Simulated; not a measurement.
# Photoemission of the MXene W3C2 with S ends

Wanted: the XPS lines and the band structure of the MXene W3C2 with S ends. Spin–orbit coupling is left out of the bands throughout.

Main program and level: unnamed code; DFT, LDA, plane-wave PAW, default files, scalar-relativistic.

## (1) The structure

The cell holds 7 atoms: 2 S, 3 W and 2 C. Cell: a = 2.930 Å, b = 2.930 Å, c = 22.800 Å, α = 90.0°, β = 90.0°, γ = 120.0°. It derives from W3C2. How the cell was made: MXene sheet; termination: S; lattice typed at the start. Regions: L1, 1 atom (1 S); L2, 1 atom (1 W); L3, 1 atom (1 C); in, 2 atoms (1 W and 1 C); rest, 2 atoms (1 W and 1 S). Vacuum lies along c.

## (2) Relaxing the atoms

The cut or typed positions aren't at rest, and spectra shift with geometry, so the relaxation comes first.

Input file input.yaml:

```yaml
crystal:
  lattice:
    - [2.93, 0.0, 0.0]
    - [-1.465, 2.5374544331, 0.0]
    - [0.0, 0.0, 22.8]
  atoms:
    - { symbol: S, position: [0.666666667, 0.333333333, 0.671052632] }
    - { symbol: W, position: [0.333333333, 0.666666667, 0.605263158] }
    - { symbol: C, position: [0.0, 0.0, 0.552631579] }
    - { symbol: W, position: [0.666666667, 0.333333333, 0.5] }
    - { symbol: C, position: [0.333333333, 0.666666667, 0.447368421] }
    - { symbol: W, position: [0.0, 0.0, 0.394736842] }
    - { symbol: S, position: [0.666666667, 0.333333333, 0.328947368] }
kpoints:
  mp_grid: { grid: [12, 12, 1] }
scf:
  occupations: { method: fermi_dirac, width: 0.05 }
  n_extra_bands: 8
hamiltonian:
  xc: lda
  pseudopotentials: { kind: paw }
output:
  forces: true
  write_potential: true
  volumetric_format: []
relax:
  f_tol: 0.03
  max_steps: 45
  cell: { fix: [c, alpha, beta] }
```

The run is started by

```bash
> dft run input.yaml --threads 4 --pin off --max-ram 12288MiB --backend cpu --events-out ev --progress --plain --runs-dir out
```

Numbers of over 12 decimals in the logs are rounded to 6 here.

Output:

```text
scf.n_extra_bands = 8 over 31 filled bands (N_el = 62.0): the run solves 39 bands
Engine: dft, x86_64-unknown-linux-gnu
Pseudopotentials: kind: paw
Pseudopotential: S, paw, valence charge 6, recommended cutoff 420 eV (normal), S.paw
Pseudopotential: W, paw, valence charge 14, recommended cutoff 420 eV (normal), W.paw
Pseudopotential: C, paw, valence charge 4, recommended cutoff 420 eV (normal), C.paw
Functional definition: SPW92
  exchange = slater_x
  correlation = pw_c
Crystal: 7 atoms, lattice volume = 169.512 Å³
Basis set: ecut = 420 eV, 3269 PW (Γ)
Bands: 39, of which v1, the nominal top of the filled ones, is band 31 counted from 1 (30 counted from 0)
Symmetry: 12 space group operations
Space group: P-3m1 (ITA 164), of the structure as read, at distance tolerance 5.5e-5 Å
k-points: 19 of 144
Non-local potential: S, projectors of the file, l = 0: 2, l = 1: 2, l = 2: 2
Non-local potential: W, projectors of the file, l = 0: 3, l = 1: 2, l = 2: 2, l = 3: 1
Non-local potential: C, projectors of the file, l = 0: 2, l = 1: 2, l = 2: 1
PAW form: soft (Blöchl's): semilocal exchange-correlation on the pseudo side does not see the compensation charge
PAW frozen core: S, regenerated for the run's functional, and the local potential with it (the file was generated under x = pbe(κ = 0.804, μ = 0.219515), c = pbe(β = 0.066725))
PAW frozen core: W, regenerated for the run's functional, and the local potential with it (the file was generated under x = pbe(κ = 0.804, μ = 0.219515), c = pbe(β = 0.066725))
PAW frozen core: C, regenerated for the run's functional, and the local potential with it (the file was generated under x = pbe(κ = 0.804, μ = 0.219515), c = pbe(β = 0.066725))
PAW one-centre angular grid: S, 110 points (default); XC on 64 Gauss nodes
PAW one-centre angular grid: W, 590 points (default); XC on 64 Gauss nodes
PAW one-centre angular grid: C, 110 points (default); XC on 64 Gauss nodes
Initial density: superposition of atomic densities (neutral atoms: chi_scale 0, normalization atom), corrected by the library's trained network
Initial wavefunctions: pseudopotential atomic-orbital guess
Functional: x = slater, c = lda
SCF iter   1: F=—  HF=-32613.656108 eV  |F-HF|=—  |Δ(HF+E_count)|=         —  Δρ=1.01e-2  dr2=1.03e0  ethr=1.77e-3  ⟨swp⟩=11.3  Hψ=4467  notcnv=0  defer=2
preconditioner: auto → LDOS  [metal: Δε(μ)=0.051 eV  Ē_g=9.326 eV  σ=0.050 eV  W_gap=0.25  n_scr=16 (ndim 8)  ℏωp=17.6 eV  f_vac=0.519  D(μ)=4.54/eV (n_scr^D=14)  β→1.0]
SCF iter   2: F=—  HF=-32613.587160 eV  |F-HF|=—  |Δ(HF+E_count)|=   6.89e-2  Δρ=3.87e-3  dr2=7.61e-2  ethr=1.67e-3  ⟨swp⟩=2.5  Hψ=1164  notcnv=0  defer=16
SCF iter   3: F=—  HF=-32613.576989 eV  |F-HF|=—  |Δ(HF+E_count)|=   1.02e-2  Δρ=1.37e-3  dr2=1.26e-2  ethr=1.23e-4  ⟨swp⟩=2.7  Hψ=1330  notcnv=0  defer=16
SCF iter   4: F=—  HF=-32613.575555 eV  |F-HF|=—  |Δ(HF+E_count)|=   1.43e-3  Δρ=2.84e-4  dr2=3.91e-4  ethr=2.04e-5  ⟨swp⟩=2.4  Hψ=1110  notcnv=0  defer=16
SCF iter   5: F=—  HF=-32613.575530 eV  |F-HF|=—  |Δ(HF+E_count)|=   2.49e-5  Δρ=8.04e-5  dr2=1.52e-5  ethr=6.31e-7  ⟨swp⟩=3.2  Hψ=1570  notcnv=0  defer=16
SCF iter   6: F=—  HF=-32613.575537 eV  |F-HF|=—  |Δ(HF+E_count)|=   7.39e-6  Δρ=1.95e-5  dr2=5.72e-7  ethr=2.45e-8  ⟨swp⟩=2.7  Hψ=1500  notcnv=0  defer=16
SCF iter   7: F=-32613.575538 eV  HF=-32613.575538 eV  |F-HF|=6.22e-9  |Δ(HF+E_count)|=   3.95e-7  Δρ=4.76e-6  dr2=4.13e-8  ethr=1.61e-10  ⟨swp⟩=14.3  Hψ=7273  notcnv=0
SCF 1 converged in 7 iterations: F = -32613.575538 eV  dr2 = 4.13e-8
  greatest PAW one-centre occupation: 1.000 electrons in one spin orbital (limit 2), on the W atom at site 3 (counted from 0), in its partial waves of l = 0
relax step   1: F+E_penalty+E_count = -32613.57553758 eV  Δ(F+E_penalty+E_count) = +0.000e0 eV  max|allowed force component| = 4.780e0 eV/Å  Δτ_max = 0.0000 Å  P = +25.629 GPa  Ω = 169.512 Å³  fix = [c, alpha, beta]  reactions: c +25.474 GPa  (7 SCF iters, dr2 threshold 1.00e-7 eV, accepted)
Crystal: 7 atoms, lattice volume = 186.439 Å³
Basis set: ecut = 420 eV, 3641 PW (Γ)
Initial density: handed on by an earlier stage of this run
Initial wavefunctions: those handed on with the density
iter 1 solved again at ethr=2.73e-3 eV; its pass at ethr=3.10e-3 eV (dr2=1.69e0 eV) is discarded
SCF iter   1: F=—  HF=-32615.823710 eV  |F-HF|=—  |Δ(HF+E_count)|=         —  Δρ=1.64e-2  dr2=1.72e0  ethr=2.73e-3  ⟨swp⟩=1.0  Hψ=4779  notcnv=0
preconditioner: auto → LDOS  [metal: Δε(μ)=0.037 eV  Ē_g=8.436 eV  σ=0.050 eV  W_gap=0.18  n_scr=16 (ndim 8)  ℏωp=16.8 eV  f_vac=0.507  D(μ)=3.65/eV (n_scr^D=12)  β→1.0]
SCF iter   2: F=—  HF=-32615.631283 eV  |F-HF|=—  |Δ(HF+E_count)|=   1.92e-1  Δρ=6.72e-3  dr2=1.19e-1  ethr=2.73e-3  ⟨swp⟩=2.9  Hψ=1262  notcnv=0
SCF iter   3: F=—  HF=-32615.603197 eV  |F-HF|=—  |Δ(HF+E_count)|=   2.81e-2  Δρ=2.28e-3  dr2=2.36e-2  ethr=1.92e-4  ⟨swp⟩=3.2  Hψ=1532  notcnv=0  defer=13
SCF iter   4: F=—  HF=-32615.597393 eV  |F-HF|=—  |Δ(HF+E_count)|=   5.80e-3  Δρ=4.35e-4  dr2=9.04e-4  ethr=3.81e-5  ⟨swp⟩=3.2  Hψ=1320  notcnv=0  defer=13
SCF iter   5: F=—  HF=-32615.597321 eV  |F-HF|=—  |Δ(HF+E_count)|=   7.23e-5  Δρ=1.06e-4  dr2=4.69e-5  ethr=1.46e-6  ⟨swp⟩=2.3  Hψ=1223  notcnv=0  defer=13
SCF iter   6: F=—  HF=-32615.597312 eV  |F-HF|=—  |Δ(HF+E_count)|=   8.49e-6  Δρ=3.05e-5  dr2=2.52e-6  ethr=7.56e-8  ⟨swp⟩=2.7  Hψ=1376  notcnv=0  defer=13
SCF iter   7: F=-32615.597312 eV  HF=-32615.597312 eV  |F-HF|=1.25e-8  |Δ(HF+E_count)|=   9.10e-8  Δρ=6.89e-6  dr2=5.40e-8  ethr=1.13e-9  ⟨swp⟩=13.9  Hψ=7089  notcnv=0
SCF 2 converged in 7 iterations: F = -32615.597312 eV  dr2 = 5.40e-8
relax step   2: F+E_penalty+E_count = -32615.59731199 eV  Δ(F+E_penalty+E_count) = -2.022e0 eV  max|allowed force component| = 7.405e-1 eV/Å  Δτ_max = 0.1401 Å  P = +2.134 GPa  Ω = 186.439 Å³  energy of the carried Pulay correction = -1.032e-2 eV  fix = [c, alpha, beta]  reactions: c +0.763 GPa  (7 SCF iters, dr2 threshold 7.00e-7 eV, accepted)
Crystal: 7 atoms, lattice volume = 193.853 Å³
Basis set: ecut = 420 eV, 3761 PW (Γ)
iter 1 solved again at ethr=2.20e-4 eV; its pass at ethr=3.10e-3 eV (dr2=1.37e-1 eV) is discarded
SCF iter   1: F=—  HF=-32615.642492 eV  |F-HF|=—  |Δ(HF+E_count)|=         —  Δρ=6.86e-3  dr2=1.39e-1  ethr=2.20e-4  ⟨swp⟩=1.7  Hψ=4800  notcnv=0
preconditioner: auto → LDOS  [metal: Δε(μ)=0.073 eV  Ē_g=8.297 eV  σ=0.050 eV  W_gap=0.35  n_scr=16 (ndim 8)  ℏωp=16.4 eV  f_vac=0.517  D(μ)=2.56/eV (n_scr^D=10)  β→1.0]
SCF iter   2: F=—  HF=-32615.629681 eV  |F-HF|=—  |Δ(HF+E_count)|=   1.28e-2  Δρ=3.56e-3  dr2=6.61e-2  ethr=2.20e-4  ⟨swp⟩=2.9  Hψ=1255  notcnv=0
[...]
SCF 3 converged in 6 iterations: F = -32615.619598 eV  dr2 = 9.83e-8
relax step   3: F+E_penalty+E_count = -32615.61959785 eV  Δ(F+E_penalty+E_count) = -2.229e-2 eV  max|allowed force component| = 3.958e-1 eV/Å  Δτ_max = 0.0998 Å  P = +0.450 GPa  Ω = 193.853 Å³  energy of the carried Pulay correction = -1.454e-2 eV  fix = [c, alpha, beta]  reactions: c +2.166 GPa  (6 SCF iters, dr2 threshold 7.00e-7 eV, accepted)
[...]
relax step   4: F+E_penalty+E_count = -32615.65135344 eV  Δ(F+E_penalty+E_count) = -3.176e-2 eV  max|allowed force component| = 1.996e-1 eV/Å  Δτ_max = 0.0630 Å  P = +0.142 GPa  Ω = 191.058 Å³  energy of the carried Pulay correction = -1.297e-2 eV  fix = [c, alpha, beta]  reactions: c +0.147 GPa  (6 SCF iters, dr2 threshold 7.00e-7 eV, accepted)
[...]
relax step   5: F+E_penalty+E_count = -32615.65441881 eV  Δ(F+E_penalty+E_count) = -3.065e-3 eV  max|allowed force component| = 3.844e-2 eV/Å  Δτ_max = 0.0123 Å  P = -0.009 GPa  Ω = 191.183 Å³  energy of the carried Pulay correction = -1.304e-2 eV  fix = [c, alpha, beta]  reactions: c -0.047 GPa  (5 SCF iters, dr2 threshold 7.00e-7 eV, accepted)
[...]
relax step   6: F+E_penalty+E_count = -32615.65451568 eV  Δ(F+E_penalty+E_count) = -9.687e-5 eV  max|allowed force component| = 2.776e-3 eV/Å  Δτ_max = 0.0019 Å  P = -0.022 GPa  Ω = 191.160 Å³  energy of the carried Pulay correction = -1.303e-2 eV  fix = [c, alpha, beta]  reactions: c -0.067 GPa  (4 SCF iters, dr2 threshold 9.24e-8 eV, accepted)
[...]
relax step   7: F+E_penalty+E_count = -32615.67741168 eV  Δ(F+E_penalty+E_count) = -2.290e-2 eV  max|allowed force component| = 3.821e-3 eV/Å  Δτ_max = 0.0000 Å  P = +0.105 GPa  Ω = 191.160 Å³  fix = [c, alpha, beta]  reactions: c -0.014 GPa  stress off target by 1.64e-1 GPa on what of the cell is left free  SCF on the basis re-selected at this cell (its energy is not comparable with the rows above)  (7 SCF iters)
[...]
relax step   8: F+E_penalty+E_count = -32615.67741643 eV  Δ(F+E_penalty+E_count) = -4.757e-6 eV  max|allowed force component| = 1.510e-3 eV/Å  Δτ_max = 0.0037 Å  P = +0.013 GPa  Ω = 191.478 Å³  energy of the carried Pulay correction = -1.807e-4 eV  fix = [c, alpha, beta]  reactions: c +0.004 GPa  (4 SCF iters, dr2 threshold 6.74e-8 eV, accepted)
iter 1 solved again at ethr=2.79e-7 eV; its pass at ethr=3.10e-3 eV (dr2=1.73e-4 eV) is discarded
SCF iter   1: F=—  HF=-32615.677636 eV  |F-HF|=—  |Δ(HF+E_count)|=         —  Δρ=1.85e-5  dr2=5.24e-8  ethr=2.79e-7  ⟨swp⟩=4.6  Hψ=6721  notcnv=0
eigensolver tolerance schedule: the retry pair's looser diagonalisation over-reported the residual by 3303.90 of it (diagonalisation noise at 0.42 of the residual, at the tolerance the schedule requests for it); recorded, not acted on — ethr = c·dr2/N_el stays at c = 1.0e-1
preconditioner: auto → LDOS  [metal: Δε(μ)=0.060 eV  Ē_g=8.305 eV  σ=0.050 eV  W_gap=0.27  n_scr=16 (ndim 8)  ℏωp=16.5 eV  f_vac=0.511  D(μ)=2.74/eV (n_scr^D=10)  β→1.0]
SCF iter   2: F=—  HF=-32615.677587 eV  |F-HF|=—  |Δ(HF+E_count)|=   4.87e-5  Δρ=2.87e-6  dr2=1.91e-8  ethr=8.45e-11  ⟨swp⟩=4.6  Hψ=2347  notcnv=0
SCF iter   3: F=—  HF=-32615.677586 eV  |F-HF|=—  |Δ(HF+E_count)|=   1.00e-6  Δρ=1.10e-6  dr2=1.25e-9  ethr=3.07e-11  ⟨swp⟩=2.3  Hψ=1262  notcnv=0
SCF iter   4: F=—  HF=-32615.677587 eV  |F-HF|=—  |Δ(HF+E_count)|=   9.81e-7  Δρ=2.20e-7  dr2=1.88e-10  ethr=2.02e-12  ⟨swp⟩=3.3  Hψ=1640  notcnv=0
SCF iter   5: F=-32615.677587 eV  HF=-32615.677587 eV  |F-HF|=1.86e-10  |Δ(HF+E_count)|=   1.38e-8  Δρ=5.80e-8  dr2=1.34e-11  ethr=1.00e-12  ⟨swp⟩=12.3  Hψ=5060  notcnv=0
SCF 9 converged in 5 iterations: F = -32615.677587 eV  dr2 = 1.34e-11
relax step   9: F+E_penalty+E_count = -32615.67758735 eV  Δ(F+E_penalty+E_count) = -1.709e-4 eV  max|allowed force component| = 1.492e-3 eV/Å  Δτ_max = 0.0000 Å  P = +0.014 GPa  Ω = 191.478 Å³  fix = [c, alpha, beta]  reactions: c +0.004 GPa  stress off target by 1.87e-2 GPa on what of the cell is left free  SCF on the basis re-selected at this cell (its energy is not comparable with the rows above)  (5 SCF iters)
basis re-selected at this cell: Δ(F+E_penalty+E_count) = -1.709e-4 eV, ΔP = +0.000 GPa vs the last step (what re-selecting the basis moved, of the pressure what is left beyond the Pulay correction that the steps carried, after the strain that the cell walked since its last selection, with what the two solves' SCF thresholds leave and, on support functions, any second-order correction that the steps lacked; it is no m [...]
WARN: The output density's exchange-correlation potential varies sharply where the density is thin. Do not read a vacuum level from v_tot or v_xc, or from such a field of the output density. On a cell that repeats whose density bears no net charge and no dipole along the vacuum's axis use v_es (v_loc + v_h of the components); under efield.dipole_correction with no amplitude use v_es + v_field, which holds any externa [...]
SCF converged after 5 iterations
Free energy (F): -32615.677587 eV
Harris-Foulkes:  -32615.677587 eV  (|F-HF|=1.86e-10)
Internal energy: -32615.655628 eV  (E = F + TS)
E sigma→0 (E₀):  -32615.666608 eV
Entropy (-TS):   -0.021959 eV (-3.137 meV/atom)
Fermi energy:    5.479564 eV
--- Per-component energies (eV) ---
  E_band       = -1071.240559
  E_kinetic    = 1759.907095
  E_local      = -64076.531551  (includes V_loc(G=0)·N_el)
  E_nonlocal   = 132.239545
  E_hartree    = 31274.040281
  E_xc         = -1088.775761
  E_vxc        = -1018.240395  (∫ρ·V_xc dr)
  E_paw        = -26249.851370  (= ΣΔE_a)
  E_vpaw       = -416.695220  (= ΣTr[D̂ρ^β])
  E_aug_tail   = -0.000191  (compensation charges beyond the density's cutoff)
  E_ewald      = 25632.034804
  E_core_change = 1.281519  (= ΣΔE_core)
  E_smearing   = -0.021959  (= −TS)
  E_closure    = -0.000000  (closes the sum)
  Σ components = -32615.677587   (vs F -32615.677587, Δ=0.00e0)
--- Forces (eV/Å), atoms counted from 1 ---
  atom   1  S     -0.00000000     0.00000000     0.00010200
  atom   2  W      0.00000000     0.00000000     0.00149170
  atom   3  C      0.00000000    -0.00000000     0.00011000
  atom   4  W      0.00000000    -0.00000000     0.00000000
  atom   5  C      0.00000000     0.00000000    -0.00011000
  atom   6  W      0.00000000    -0.00000000    -0.00149170
  atom   7  S     -0.00000000    -0.00000000    -0.00010200
  max |Σ_I F_I| component: 1.62e-17 eV/Å
--- Stress (GPa, compression-positive) ---
        0.018687       0.000000      -0.000000
        0.000000       0.018687      -0.000000
        0.000000      -0.000000       0.003690
  P = ⅓ Tr σ = 0.0137 GPa (0.137 kbar)
--- Band table (eV; the first three rows and the last of 19) ---
  k-point 0: bands = [... 27 lower, 3.1701, 3.4349, 4.3795, 4.3795, 4.8825, 4.8825, 5.6721, 6.0520, ... 4 higher]
  k-point 1: bands = [... 27 lower, 2.9973, 3.3885, 4.2946, 4.3107, 4.9892, 5.3161, 5.8414, 6.0819, ... 4 higher]
  k-point 2: bands = [... 27 lower, 2.7621, 2.9532, 4.1432, 4.2352, 5.1469, 5.9702, 5.9989, 6.2836, ... 4 higher]
  k-point 18: bands = [... 27 lower, 1.0362, 4.8072, 4.9623, 4.9623, 6.1033, 6.1033, 6.3262, 6.9937, ... 4 higher]
--- Relaxed structure (7 steps of the walk, 7 accepted, 2 SCFs on fresh bases) ---
  F+E_penalty+E_count = -32615.67758735 eV   max|allowed force component| = 1.492e-3 eV/Å   (the final SCF, on the basis selected at the relaxed cell)
  cell:  # Å, volume = 191.4782 Å³
    - [3.114060, 0, 0]
    - [-1.557030, 2.696855, 0]
    - [0, 0, 22.8]
  atoms:
    - { symbol: S, position: [0.666667, 0.333333, 0.675589] }
    - { symbol: W, position: [0.333333, 0.666667, 0.604315] }
    - { symbol: C, position: [1.2084060123489919e-17, -2.907726968487034e-17, 0.552892] }
    - { symbol: W, position: [0.666667, 0.333333, 0.5] }
    - { symbol: C, position: [0.333333, 0.666667, 0.447108] }
    - { symbol: W, position: [1.2084060123489904e-17, -2.907726968487037e-17, 0.395685] }
    - { symbol: S, position: [0.666667, 0.333333, 0.324411] }
```

Elapsed: 32 s, on 4 threads of Intel Xeon Platinum 8175M at 2.50GHz (Skylake/Cascade Lake), shared host; peak memory 0.68 GiB; 2 min of CPU time.

The steps of the relaxation:

```tsv
step	energy less that of the first step (eV)	largest force component (eV/Å)	pressure (GPa)	volume (Å³)
1	0.0000	4.7805	25.63	169.51
2	-2.0218	0.7405	2.13	186.44
3	-2.0441	0.3958	0.45	193.85
4	-2.0758	0.1996	0.14	191.06
5	-2.0789	0.0384	-0.01	191.18
6	-2.0790	0.0028	-0.02	191.16
7*	-2.1019	0.0038	0.10	191.16
8	-2.1019	0.0015	0.01	191.48
9*	-2.1020	0.0015	0.01	191.48
```

Relaxation steps marked * repeat the geometry before them on a plane-wave basis chosen anew for their cell, so energy and pressure can jump there.

Forces are held to the 12 operations that the run works with; a distortion that breaks them can't arise in this run.

```tsv
cell as run	before	after	change
a (Å)	2.930	3.114	+6.3 %
b (Å)	2.930	3.114	+6.3 %
```

The atoms that moved most (Å, along periodic axes as changes of fractional coordinates times the final cell, across vacuum about the mean position):

```tsv
atom	dx	dy	dz	length
S1	0.000	0.000	0.103	0.103
S7	0.000	0.000	-0.103	0.103
W2	0.000	0.000	-0.022	0.022
W6	0.000	0.000	0.022	0.022
C5	0.000	0.000	-0.006	0.006
C3	0.000	0.000	0.006	0.006
```

Numbers from this step:

| Item | Value |
| --- | --- |
| free energy | -32615.6776 eV |
| energy at zero smearing | -32615.6666 eV |
| smearing term TS | 0.02196 eV |
| Fermi energy | 5.480 eV |
| symmetry operations | 12 |
| pressure | 0.01369 GPa |
| work function, upper face | 5.007 eV |
| work function, lower face | 5.007 eV |

The relaxation ends with a largest force component of 0.0015 eV/Å.

(Continued in part 2 of 5.)

[Logs are printed without paths, hosts, clocks, repeated set-up lines and the standing remarks that a program may print on its own settings, such as how far it seeks lower states.]

[Hosts, paths, dates, database ids (printed as entryN), source tags and the programs' standing remarks are cut or masked in the printed files.]

[Maps of the electrostatic potential energy from the program leave out the sawtooth potential of an applied field or a dipole correction, so their vacuum need not be flat; work functions include it.]
